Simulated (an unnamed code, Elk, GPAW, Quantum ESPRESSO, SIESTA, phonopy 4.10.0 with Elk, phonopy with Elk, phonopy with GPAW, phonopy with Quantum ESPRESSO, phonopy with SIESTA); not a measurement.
# SrSi3 (Pm-3m): frozen phonons in the unit cell, part 3 of 3

Aim: the zone-centre modes of SrSi3 (Pm-3m) from the forces on displaced atoms, in more than one program.

Quantum ESPRESSO 7.5; DFT PBE, scalar-relativistic, plane waves, JTH PAW pseudopotentials (first level; the others are named where they enter).

So far, highest optical zone-centre mode (no LO-TO term) (cm⁻¹): step 5 (force constants by phonopy, Quantum ESPRESSO PBE (own cell)) 259; step 8 (from forces to phonons, GPAW PBE (own cell)) 259; step 11 (force constants by phonopy, SIESTA PBE TZP) 304.

The structure was built from a prototype and need not be the compound's stable phase.

### Step 14. From forces to phonons, Elk PBE

Level of this step: DFT PBE, all-electron LAPW, scalar-relativistic valence (phonopy 4.10.0 with Elk).

phonons.py reads:

```python
import numpy as np
import phonopy

ph = phonopy.load('phonopy_disp.yaml', produce_fc=False, is_nac=False)
f = np.load('forces.npy')
ph.forces = f - f.mean(axis=1, keepdims=True)
ph.produce_force_constants()
ph.symmetrize_force_constants()
ph.run_qpoints([[0, 0, 0]])
print('THz', np.round(ph.qpoints.frequencies[0], 3))
ph.set_irreps([0, 0, 0], degeneracy_tolerance=0.05)
ph.show_irreps()
```

Launch:

```sh
$ python phonons.py
```

The program printed:

```text
THz [-6.743 -6.743 -6.743 -0.     0.     0.     5.906  5.906  5.906  7.993
  7.993  7.993]

-------------------------------
  Irreducible representations
-------------------------------
q-point: [0. 0. 0.]
Point group: m-3m
Point group at q-point: m-3m

Original rotation matrices:

     1         2         3         4         5         6
 --------  --------  --------  --------  --------  --------
  1  0  0  -1  0  0   0 -1  0   0  1  0  -1  0  0   1  0  0
  0  1  0   0 -1  0   1  0  0  -1  0  0   0 -1  0   0  1  0
  0  0  1   0  0 -1   0  0  1   0  0 -1   0  0  1   0  0 -1

     7         8         9        10        11        12
 --------  --------  --------  --------  --------  --------
[...]
13        14        15        16        17        18
 --------  --------  --------  --------  --------  --------
[...]
37        38        39        40        41        42
[...]
43        44        45        46        47        48
[...]
Transformation matrix:

 1.000  0.000  0.000
 0.000  1.000  0.000
 0.000  0.000  1.000
[...]
C4^2       sgh       C2        sgd       C3        S6
[...]
C2        sgd       C3        S6        C4        S4
[...]
C3        S6        C2        sgd       C3        S6
[...]
C4        S4        C3        S6        C4        S4
[...]
C3        S6        C2        sgd       C3        S6
 --------  --------  --------  --------  --------  --------
[...]
C2        sgd       C3        S6        C4        S4
 --------  --------  --------  --------  --------  --------
[...]
0  0 -1   0  0  1   0  0 -1   0  0  1   0  0 -1   0  0  1
  0 -1  0   0  1  0  -1  0  0   1  0  0   0  1  0   0 -1  0

Character table:

  1 (  -6.743): T1u
    ( 3,   0.0) ( 3, 180.0) ( 1,   0.0) ( 1, 180.0) ( 1, 180.0) ( 1,   0.0)
    ( 1,   0.0) ( 1, 180.0) ( 1, 180.0) ( 1,   0.0) ( 1, 180.0) ( 1,   0.0)
    ( 1, 180.0) ( 1,   0.0) ( 1, 180.0) ( 1,   0.0) ( 0,   0.0) ( 0,   0.0)
[...]
4 (  -0.000): T1u
[...]
7 (   5.906): T2u
[...]
10 (   7.993): T1u
[...]
( 0,   0.0) ( 0,   0.0) ( 1, 180.0) ( 1,   0.0) ( 0,   0.0) ( 0,   0.0)
    ( 1, 180.0) ( 1,   0.0) ( 0,   0.0) ( 0,   0.0) ( 1,   0.0) ( 1, 180.0)
```

Numbers from this step:

| Property | Result |
| --- | --- |
| highest optical zone-centre mode (no LO-TO term) | 266.6 cm⁻¹ |
| lowest optical zone-centre mode | -224.9 cm⁻¹ |

No LO-TO term; unit eigenvectors of the mass-weighted matrix. Modes at Γ, with each element's share of the kinetic energy (negative means imaginary):

```csv
mode,frequency (cm⁻¹),symmetry,Sr %,Si %
1,-224.9,T1u,5,95
2,-224.9,T1u,5,95
3,-224.9,T1u,5,95
4,0.0,T1u,51,49
5,0.0,T1u,51,49
6,0.0,T1u,51,49
7,197.0,T2u,0,100
8,197.0,T2u,0,100
9,197.0,T2u,0,100
10,266.6,T1u,44,56
11,266.6,T1u,44,56
12,266.6,T1u,44,56
```

The highest optical mode goes from 259 cm⁻¹ in the first level to 267 cm⁻¹ in the same cell.

### Step 15. Side by side: Quantum ESPRESSO PBE JTH PAW 40 (own cell) and Elk PBE

Numbers from this step:

```
root-mean-square difference : 5.95 cm⁻¹
largest difference          : 7.27 cm⁻¹
```

Optical modes, paired by symmetry label. Frequencies side by side, by row:

```csv
q (reciprocal lattice),mode,Quantum ESPRESSO PBE JTH PAW 40 (own cell) (cm⁻¹),Elk PBE (cm⁻¹)
0 0 0,1,-226.5,-224.9
0 0 0,2,-226.5,-224.9
0 0 0,3,-226.5,-224.9
0 0 0,7,189.9,197
0 0 0,8,189.9,197
0 0 0,9,189.9,197
0 0 0,10,259.3,266.6
0 0 0,11,259.3,266.6
0 0 0,12,259.3,266.6
```

The largest difference on the solved modes is 7.3 cm⁻¹, 2.8 % of the first level's highest frequency, on a mode that goes from 259 to 267 cm⁻¹.

### Step 16. The ladder

Results are set side by side.

Optical modes at the zone centre, no LO-TO term. Levels:

```csv
level,volume (Å³/atom),highest (cm⁻¹),median (cm⁻¹),lowest optical (cm⁻¹),imaginary modes
Quantum ESPRESSO PBE JTH PAW 40 (own cell),20.01,259.3,189.9,-226.5,3
GPAW PBE 500 (own cell),20.2,258.6,190.1,-227.9,3
SIESTA PBE TZP,20.01,304.1,225.5,-232.6,3
Elk PBE,20.01,266.6,197,-224.9,3
```

The highest mode spans 258.6 to 304.1 cm⁻¹ over the rows.

### Step 17. Results

```json
{
 "space group after relaxation": "Pm-3m",
 "highest and lowest optical mode, Quantum ESPRESSO PBE JTH PAW 40 (own cell)": "259 and -226 cm⁻¹",
 "highest and lowest optical mode, GPAW PBE 500 (own cell)": "259 and -228 cm⁻¹",
 "highest and lowest optical mode, SIESTA PBE TZP": "304 and -233 cm⁻¹",
 "highest and lowest optical mode, Elk PBE": "267 and -225 cm⁻¹",
 "highest optical zone-centre mode (no LO-TO term) (first level)": "259.3 cm⁻¹"
}
```

With Quantum ESPRESSO PBE the optical modes of SrSi3 at the zone centre run from 227i to 259 cm⁻¹, so the structure is a saddle point at this level. In the first level's cell, Elk PBE misses Quantum ESPRESSO PBE JTH PAW 40 by 2.3 %, and SIESTA PBE TZP, the farthest, misses it by 13 % of its highest frequency (root mean square). Each in its own relaxed cell, GPAW PBE 500 misses Quantum ESPRESSO PBE JTH PAW 40 by 0.36 % of its highest frequency (root mean square). Of the further levels GPAW PBE 500 (own cell) and Elk PBE stand closest, 2.5 % apart by the same measure. Elk is the one all-electron program here; Quantum ESPRESSO PBE JTH PAW 40 (own cell) comes nearest to it, within 2.3 %. Imaginary modes count as negative numbers here; near zero a small change of the force constants moves a frequency far, so these shares overstate differences in soft modes and another measure could rank the levels otherwise. Where modes are paired by rank, a crossing of modes can hide larger changes than these shares show. Every level has imaginary modes at the zone centre, so this structure is a saddle point. These are harmonic frequencies at zero temperature: anharmonic shifts and linewidths and thermal expansion are left out. In a metal the frequencies hang on the k mesh and the smearing, most of all near Kohn anomalies. The structure is a hypothetical one, built on a prototype. The electrons are smeared by 0.1 eV in the forces, which acts like an electron temperature; in a metal or semimetal, modes can move by several per cent with it and with the k mesh.

Wall times in the study that this comes from, which may hold more runs than are used here (SrSi3, 4 atoms), on shared hosts:

| program | run | level | k-mesh | cutoff | basis | supercell | hardware | wall time |
| --- | --- | --- | --- | --- | --- | --- | --- | --- |
| unnamed code | SCF | PBE | 4×4×4 | 420 eV | – | – | 2 threads of Intel Xeon Platinum 8559C (Emerald Rapids) | 0.41 s |

[Host names and launcher messages were left out of these logs when they were recorded.]

[Logs are printed without paths, hosts, clocks, repeated set-up lines and the standing remarks that a program may print on its own settings, such as how far it seeks lower states.]

[Hosts, paths, dates, database ids (printed as entryN), source tags and the programs' standing remarks are cut or masked in the printed files.]
